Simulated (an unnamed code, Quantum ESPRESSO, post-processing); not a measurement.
# honeycomb AlP, layer by layer, part 3 of 8

Aim: screening, gap and ionisation potential of honeycomb AlP against the number of layers.

Quantum ESPRESSO 7.5; plane-wave DFT, PBE, GBRV ultrasoft pseudopotentials; geometry by the unnamed code with PAW datasets.

So far. Step 3 (Ground state, 1 layer: no field): The run needed 9 iterations to bring the estimated error under 1e-09 Ry. Step 6 (Potential by pp.x, 1 layer): The slope in the vacuum is 0.100 eV/Å for an applied 0.10 V/Å, as it should be.

### 7. Bands along a path, 1 layer: no field

The density is frozen and the levels are solved along a path.

n1.f0.bands.in

```
&control
  prefix = 'n1.f0.bands'
  outdir = './out'
  pseudo_dir = './pseudo'
  calculation = 'bands'
  tefield = .true.
  dipfield = .true.
/
&system
  ibrav = 0
  nat = 2
  ntyp = 2
  ecutwfc = 40
  ecutrho = 200
  occupations = 'smearing'
  smearing = 'fd'
  degauss = 0.004
  edir = 3
  emaxpos = 0.97
  eopreg = 0.04
  eamp = 0.0
  nbnd = 8
/
&electrons
  conv_thr = 1e-07
  mixing_beta = 0.4
  electron_maxstep = 120
  mixing_mode = 'local-TF'
/
ATOMIC_SPECIES
  P   30.9738  p_pbe_v1.5.uspp.F.UPF
  Al  26.9815  al_pbe_v1.uspp.F.UPF
CELL_PARAMETERS angstrom
  3.94027883511312 -0.00000000000000 -0.00000000000000
  -1.97013941755656 3.41238156920212 0.00000000000000
  -0.00000000000000 0.00000000000000 17.30000000000000
ATOMIC_POSITIONS crystal
  P   0.666666666667 0.333333333333 0.499559265203
  Al  0.333333333333 0.666666666667 0.500440734797
K_POINTS crystal_b
4
  0.0000000000 0.0000000000 0.0000000000 12
  0.5000000000 0.0000000000 0.0000000000 12
  0.3333333333 0.3333333333 0.0000000000 12
  0.0000000000 0.0000000000 0.0000000000 1
```

Command:

```bash
$ cp -r out/n1.f0.save out/n1.f0.bands.save
$ cp out/n1.f0.xml out/n1.f0.bands.xml
$ OMP_NUM_THREADS=1 mpirun -n 2 pw.x -nk 2 -in n1.f0.bands.in > n1.f0.bands.out
```

The program printed:

```text
[banner, memory and clock lines left out]
Program PWSCF v.7.5 starts

          URL

     Presently no symmetry can be used with electric field

     Atomic positions and unit cell read from directory:
     ./out/n1.f0.bands.save/

     G-vector sticks info

     bravais-lattice index     =            0
     lattice parameter (alat)  =       7.4460  a.u.
     unit-cell volume          =    1569.7383 (a.u.)^3
     number of atoms/cell      =            2
     number of atomic types    =            2
     number of electrons       =         8.00
     number of Kohn-Sham states=            8
     kinetic-energy cutoff     =      40.0000  Ry
     charge density cutoff     =     200.0000  Ry
     Exchange-correlation= SLA  PW   PBE  PBE
                           (   1   4   3   4   0   0   0)

     celldm(1)=   7.446048  celldm(2)=   0.000000  celldm(3)=   0.000000
     celldm(4)=   0.000000  celldm(5)=   0.000000  celldm(6)=   0.000000

     crystal axes: (cart. coord. in units of alat)
               a(1) = (   1.000000  -0.000000  -0.000000 )
               a(2) = (  -0.500000   0.866025   0.000000 )
               a(3) = (  -0.000000   0.000000   4.390552 )

     reciprocal axes: (cart. coord. in units 2 pi/alat)
               b(1) = (  1.000000  0.577350  0.000000 )
               b(2) = (  0.000000  1.154701  0.000000 )
               b(3) = (  0.000000  0.000000  0.227762 )

     PseudoPot. # 1 for P  read from file:
     ./pseudo/p_pbe_v1.5.uspp.F.UPF
     Pseudo is Ultrasoft + core correction, Zval =  5.0
     Generated by new atomic code, or converted to UPF format
     Using radial grid of  903 points,  6 beta functions with:
                l(1) =   0
                l(2) =   0
                l(3) =   1
                l(4) =   1
                l(5) =   2
                l(6) =   2
     Q(r) pseudized with  8 coefficients,  rinner =    1.300   1.300   1.300
                                                       1.300   1.300

     PseudoPot. # 2 for Al read from file:
     ./pseudo/al_pbe_v1.uspp.F.UPF
     Pseudo is Ultrasoft + core correction, Zval =  3.0
     Generated by new atomic code, or converted to UPF format
     Using radial grid of  893 points,  3 beta functions with:
                l(1) =   0
                l(2) =   1
                l(3) =   2
     Q(r) pseudized with  8 coefficients,  rinner =    0.900   0.900   0.900
                                                       0.900   0.900

     atomic species   valence    mass     pseudopotential
     P                 5.00    30.97380     P ( 1.00)
     Al                3.00    26.98150     Al( 1.00)

     No symmetry found

   Cartesian axes

     site n.     atom                  positions (alat units)
         1        P      tau(   1) = (   0.5000000   0.2886751   2.1933410  )
         2        Al     tau(   2) = (  -0.0000000   0.5773503   2.1972112  )

     number of k points=    37  Fermi-Dirac smearing, width (Ry)=  0.0040
                       cart. coord. in units 2pi/alat
        k(    1) = (   0.0000000   0.0000000   0.0000000), wk =   0.0540541
        k(    2) = (   0.0416667   0.0240563   0.0000000), wk =   0.0540541
        k(    3) = (   0.0833333   0.0481125   0.0000000), wk =   0.0540541
        k(    4) = (   0.1250000   0.0721688   0.0000000), wk =   0.0540541
        k(    5) = (   0.1666667   0.0962250   0.0000000), wk =   0.0540541
        k(    6) = (   0.2083333   0.1202813   0.0000000), wk =   0.0540541
        k(    7) = (   0.2500000   0.1443376   0.0000000), wk =   0.0540541
        k(    8) = (   0.2916667   0.1683938   0.0000000), wk =   0.0540541
        k(    9) = (   0.3333333   0.1924501   0.0000000), wk =   0.0540541
        k(   10) = (   0.3750000   0.2165064   0.0000000), wk =   0.0540541
        k(   11) = (   0.4166667   0.2405626   0.0000000), wk =   0.0540541
        k(   12) = (   0.4583333   0.2646189   0.0000000), wk =   0.0540541
        k(   13) = (   0.5000000   0.2886751   0.0000000), wk =   0.0540541
        k(   14) = (   0.4861111   0.3127314   0.0000000), wk =   0.0540541
        k(   15) = (   0.4722222   0.3367877   0.0000000), wk =   0.0540541
        k(   16) = (   0.4583333   0.3608439   0.0000000), wk =   0.0540541
        k(   17) = (   0.4444444   0.3849002   0.0000000), wk =   0.0540541
        k(   18) = (   0.4305556   0.4089564   0.0000000), wk =   0.0540541
        k(   19) = (   0.4166667   0.4330127   0.0000000), wk =   0.0540541
        k(   20) = (   0.4027778   0.4570690   0.0000000), wk =   0.0540541
        k(   21) = (   0.3888889   0.4811252   0.0000000), wk =   0.0540541
        k(   22) = (   0.3750000   0.5051815   0.0000000), wk =   0.0540541
        k(   23) = (   0.3611111   0.5292377   0.0000000), wk =   0.0540541
        k(   24) = (   0.3472222   0.5532940   0.0000000), wk =   0.0540541
        k(   25) = (   0.3333333   0.5773503   0.0000000), wk =   0.0540541
        k(   26) = (   0.3055556   0.5292377   0.0000000), wk =   0.0540541
        k(   27) = (   0.2777778   0.4811252   0.0000000), wk =   0.0540541
        k(   28) = (   0.2500000   0.4330127   0.0000000), wk =   0.0540541
        k(   29) = (   0.2222222   0.3849002   0.0000000), wk =   0.0540541
        k(   30) = (   0.1944444   0.3367877   0.0000000), wk =   0.0540541
        k(   31) = (   0.1666667   0.2886751   0.0000000), wk =   0.0540541
        k(   32) = (   0.1388889   0.2405626   0.0000000), wk =   0.0540541
        k(   33) = (   0.1111111   0.1924501   0.0000000), wk =   0.0540541
        k(   34) = (   0.0833333   0.1443376   0.0000000), wk =   0.0540541
        k(   35) = (   0.0555556   0.0962250   0.0000000), wk =   0.0540541
        k(   36) = (   0.0277778   0.0481125   0.0000000), wk =   0.0540541
        k(   37) = (   0.0000000   0.0000000   0.0000000), wk =   0.0540541

     Dense  grid:    74943 G-vectors     FFT dimensions: (  36,  36, 150)

     Smooth grid:    53441 G-vectors     FFT dimensions: (  30,  30, 135)

     The potential is recalculated from file :
     ./out/n1.f0.bands.save/charge-density

     negative rho (up, down):  2.239E-04 0.000E+00

     Adding external electric field

     Computed dipole along edir(3) :
        Dipole                0.0057 Ry au,          0.0144 Debye
        Dipole field          0.0000 Ry au,

        Potential amp.       -0.0028 Ry
        Total length         31.3846 bohr

     Starting wfcs are    8 randomized atomic wfcs

     Band Structure Calculation
     Davidson diagonalization with overlap

     ethr =  1.25E-09,  avg # of iterations = 62.2

     End of band structure calculation

          k = 0.0000 0.0000 0.0000 (  6719 PWs)   bands (ev):

   -14.1126  -5.4056  -4.4654  -4.4654  -1.2204   0.8759   1.0235   1.0235

          k = 0.0417 0.0241 0.0000 (  6733 PWs)   bands (ev):

   -14.0970  -5.3884  -4.5966  -4.4892  -1.1105   0.8994   1.0055   1.0852

          k = 0.0833 0.0481 0.0000 (  6747 PWs)   bands (ev):

   -14.0507  -5.3371  -4.9381  -4.5567  -0.8488   0.8723   1.0769   1.2666

          k = 0.1250 0.0722 0.0000 (  6719 PWs)   bands (ev):

   -13.9746  -5.3984  -5.2518  -4.6583  -0.5795   0.8109   1.3003   1.5578

          k = 0.1667 0.0962 0.0000 (  6735 PWs)   bands (ev):

   -13.8704  -5.9097  -5.1351  -4.7813  -0.4418   0.8413   1.6210   1.6548

          k = 0.2083 0.1203 0.0000 (  6731 PWs)   bands (ev):

   -13.7410  -6.4342  -4.9879  -4.9137  -0.4731   0.9972   1.4183   2.0872

          k = 0.2500 0.1443 0.0000 (  6733 PWs)   bands (ev):

   -13.5906  -6.9477  -5.0449  -4.8137  -0.5999   1.0223   1.2466   2.5170

          k = 0.2917 0.1684 0.0000 (  6737 PWs)   bands (ev):

   -13.4252  -7.4323  -5.1668  -4.6175  -0.7542   0.5791   1.5339   2.8159

          k = 0.3333 0.1925 0.0000 (  6709 PWs)   bands (ev):

   -13.2538  -7.8719  -5.2733  -4.4076  -0.9016   0.1361   1.8639   3.1068

          k = 0.3750 0.2165 0.0000 (  6695 PWs)   bands (ev):

   -13.0893  -8.2490  -5.3601  -4.1970  -1.0260  -0.2680   2.2290   3.4404

          k = 0.4167 0.2406 0.0000 (  6689 PWs)   bands (ev):

   -12.9487  -8.5433  -5.4239  -4.0072  -1.1189  -0.6013   2.6238   3.8007

          k = 0.4583 0.2646 0.0000 (  6683 PWs)   bands (ev):

   -12.8523  -8.7328  -5.4630  -3.8694  -1.1761  -0.8270   3.0305   4.0089

          k = 0.5000 0.2887 0.0000 (  6660 PWs)   bands (ev):

   -12.8176  -8.7985  -5.4762  -3.8179  -1.1954  -0.9079   3.3062   3.7591

          k = 0.4861 0.3127 0.0000 (  6672 PWs)   bands (ev):

   -12.8147  -8.7950  -5.5103  -3.8141  -1.1452  -0.9059   3.3094   3.7635

          k = 0.4722 0.3368 0.0000 (  6664 PWs)   bands (ev):

   -12.8059  -8.7846  -5.6073  -3.8025  -1.0000  -0.8997   3.3187   3.7755

          k = 0.4583 0.3608 0.0000 (  6668 PWs)   bands (ev):

   -12.7917  -8.7678  -5.7537  -3.7836  -0.8924  -0.7707   3.3316   3.5885

          k = 0.4444 0.3849 0.0000 (  6656 PWs)   bands (ev):

   -12.7726  -8.7453  -5.9328  -3.7579  -0.8811  -0.4772   3.2766   3.3459

          k = 0.4306 0.4090 0.0000 (  6652 PWs)   bands (ev):

   -12.7493  -8.7185  -6.1287  -3.7265  -0.8696  -0.1325   2.9819   3.3514

          k = 0.4167 0.4330 0.0000 (  6672 PWs)   bands (ev):

   -12.7231  -8.6890  -6.3272  -3.6904  -0.8594   0.2496   2.7108   3.3415

          k = 0.4028 0.4571 0.0000 (  6672 PWs)   bands (ev):

   -12.6951  -8.6592  -6.5165  -3.6514  -0.8523   0.6574   2.4712   3.3048

          k = 0.3889 0.4811 0.0000 (  6682 PWs)   bands (ev):

   -12.6673  -8.6318  -6.6861  -3.6117  -0.8500   1.0789   2.2690   3.2334

          k = 0.3750 0.5052 0.0000 (  6666 PWs)   bands (ev):

   -12.6414  -8.6099  -6.8268  -3.5741  -0.8532   1.4991   2.1090   3.1274

          k = 0.3611 0.5292 0.0000 (  6676 PWs)   bands (ev):

   -12.6198  -8.5958  -6.9310  -3.5421  -0.8609   1.8920   1.9952   2.9982

          k = 0.3472 0.5533 0.0000 (  6672 PWs)   bands (ev):

   -12.6051  -8.5897  -6.9939  -3.5197  -0.8698   1.9260   2.2073   2.8763

          k = 0.3333 0.5774 0.0000 (  6678 PWs)   bands (ev):

   -12.5996  -8.5888  -7.0144  -3.5113  -0.8743   1.9041   2.3318   2.8276

          k = 0.3056 0.5292 0.0000 (  6672 PWs)   bands (ev):

   -12.6255  -8.5775  -6.9419  -3.5516  -0.8418   1.9834   2.0839   2.7539

          k = 0.2778 0.4811 0.0000 (  6680 PWs)   bands (ev):

   -12.7091  -8.5058  -6.7557  -3.6789  -0.7153   1.7123   2.1992   2.4251

          k = 0.2500 0.4330 0.0000 (  6693 PWs)   bands (ev):

   -12.8484  -8.3370  -6.4972  -3.8798  -0.4789   1.3547   2.0205   2.5108

          k = 0.2222 0.3849 0.0000 (  6705 PWs)   bands (ev):

   -13.0288  -8.0634  -6.1959  -4.1238  -0.1450   1.0330   1.6262   2.6922

          k = 0.1944 0.3368 0.0000 (  6703 PWs)   bands (ev):

   -13.2304  -7.6943  -5.8739  -4.3810   0.2629   0.7507   1.2756   2.2803

          k = 0.1667 0.2887 0.0000 (  6707 PWs)   bands (ev):

   -13.4341  -7.2454  -5.5507  -4.6293   0.4881   0.7224   0.9994   1.9203

          k = 0.1389 0.2406 0.0000 (  6743 PWs)   bands (ev):

   -13.6253  -6.7337  -5.2451  -4.8545   0.2260   0.8289   1.1797   1.6150

          k = 0.1111 0.1925 0.0000 (  6745 PWs)   bands (ev):

   -13.7929  -6.1789  -5.0472  -4.9749  -0.0633   0.7721   1.3579   1.5447

          k = 0.0833 0.1443 0.0000 (  6733 PWs)   bands (ev):

   -13.9296  -5.6077  -5.2016  -4.7547  -0.3881   0.8052   1.1636   1.6544

          k = 0.0556 0.0962 0.0000 (  6735 PWs)   bands (ev):

   -14.0303  -5.3145  -5.0647  -4.5942  -0.7473   0.8864   1.0238   1.4073

          k = 0.0278 0.0481 0.0000 (  6733 PWs)   bands (ev):

   -14.0919  -5.3827  -4.6376  -4.4976  -1.0765   0.9083   0.9933   1.1117

          k = 0.0000 0.0000 0.0000 (  6719 PWs)   bands (ev):

   -14.1126  -5.4056  -4.4654  -4.4654  -1.2204   0.8759   1.0235   1.0235

     XML data file, pseudopotentials, collected wavefunctions

```

This step gave:

| Quantity | Value |
| --- | --- |
| dipole along the normal | 0.002998 e·Å |
| valence top, on the run's zero | -3.511 eV |
| conduction bottom, on the run's zero | -1.220 eV |

Band numbers count within the set of bands kept for display. Electronic bands along the path, in eV, zero at the highest filled level of the SCF mesh; v1 is the highest filled band, c1 the lowest empty one:

| point | v3 | v2 | v1 | c1 | c2 | c3 | c4 |
| --- | --- | --- | --- | --- | --- | --- | --- |
| Γ | -1.89 | -0.95 | -0.95 | 2.29 | 4.39 | 4.53 | 4.53 |
| halfway | -3.44 | -1.53 | -1.30 | 2.91 | 4.53 | 4.76 | 6.03 |
| M | -5.29 | -1.96 | -0.31 | 2.32 | 2.60 | 6.82 | 7.27 |
| halfway | -5.18 | -2.82 | -0.18 | 2.65 | 3.76 | 6.22 | 6.85 |
| K | -5.08 | -3.50 | 0.00 | 2.64 | 5.42 | 5.84 | 6.34 |
| halfway | -3.73 | -2.04 | -1.12 | 4.00 | 4.23 | 4.51 | 5.43 |
| Γ | -1.89 | -0.95 | -0.95 | 2.29 | 4.39 | 4.53 | 4.53 |

The electronic bands as a text plot (rows in eV, shown from -5.3 to 4.5 only):

```
    4.3 |+++++++++++                +             +++++++++++++++
    3.9 |           ++             +              ++++++
    3.5 |             ++          +             ++      ++
    3.1 |    +++++++    +++      +            ++          ++
    2.7 |   +       ++++   +++++++++++++++++++              ++
    2.3 |+++            +++++++                               +++
    1.9 |
    1.5 |
    1.1 |
    0.6 |
    0.2 |
   -0.2 |                  *********************
   -0.6 |               ***                     **
   -1.0 |******     ****                          ****      *****
   -1.4 |   *  *****                                  ********
   -1.8 |********   ***********                       **  *******
   -2.2 |      **              ***                ****    **
   -2.6 |                         **            **      **
   -3.0 |        *                  **        **      **
   -3.4 |         **                  ********
   -3.9 |           **                              **
   -4.3 |             **                          **
   -4.7 |               *                     ****
   -5.1 |                *********************
         Γ                   M           K                      Γ
```

Along this path the valence top lies at K and the conduction bottom at Γ.

### 8. Polarisability from the dipole between 0 and 0.1 V/A, 1 layer

This step gave:

```
change of slope in the vacuum : 0.09999 eV/Å
polarisability a cell         : 3.259 Å³
sheet polarisability 4πα/A    : 3.046 Å
```

Change of the potential energy, second field less first against z:

z (Å), change of the potential energy, second field less first (eV) and a bar from the least value:
```
      0.0     -0.356 #######
      0.5     -0.662 
      1.0     -0.612 #
      1.5     -0.562 ##
      2.0     -0.512 ###
      2.5     -0.462 #####
      3.0     -0.412 ######
      3.5     -0.362 #######
      4.0     -0.312 ########
      4.5     -0.262 #########
      5.0     -0.212 ##########
      5.5     -0.163 ############
      6.0     -0.115 #############
      6.5     -0.071 ##############
      7.0     -0.034 ###############
      7.5     -0.011 ###############
      8.0     -0.003 ###############
      8.5     -0.001 ###############
      9.0      0.002 ###############
      9.5      0.005 ###############
     10.0      0.019 ################
     10.5      0.048 ################
     11.0      0.089 #################
     11.5      0.135 ##################
     12.0      0.184 ####################
     12.5      0.234 #####################
     13.0      0.283 ######################
     13.5      0.333 #######################
     14.0      0.383 ########################
     14.5      0.433 #########################
     15.0      0.483 ###########################
     15.5      0.533 ############################
     16.0      0.583 #############################
     16.5      0.633 ##############################
     17.0      0.232 #####################
```

(Continued in part 4 of 8.)

[Logs are printed without paths, hosts, clocks, repeated set-up lines and the standing remarks that a program may print on its own settings, such as how far it seeks lower states.]

[Hosts, paths, dates, database ids (printed as entryN), source tags and the programs' standing remarks are cut or masked in the printed files.]

[Maps of the electrostatic potential energy from the unnamed code leave out the sawtooth potential of an applied field or a dipole correction, so their vacuum need not be flat; planar profiles and work functions include it.]
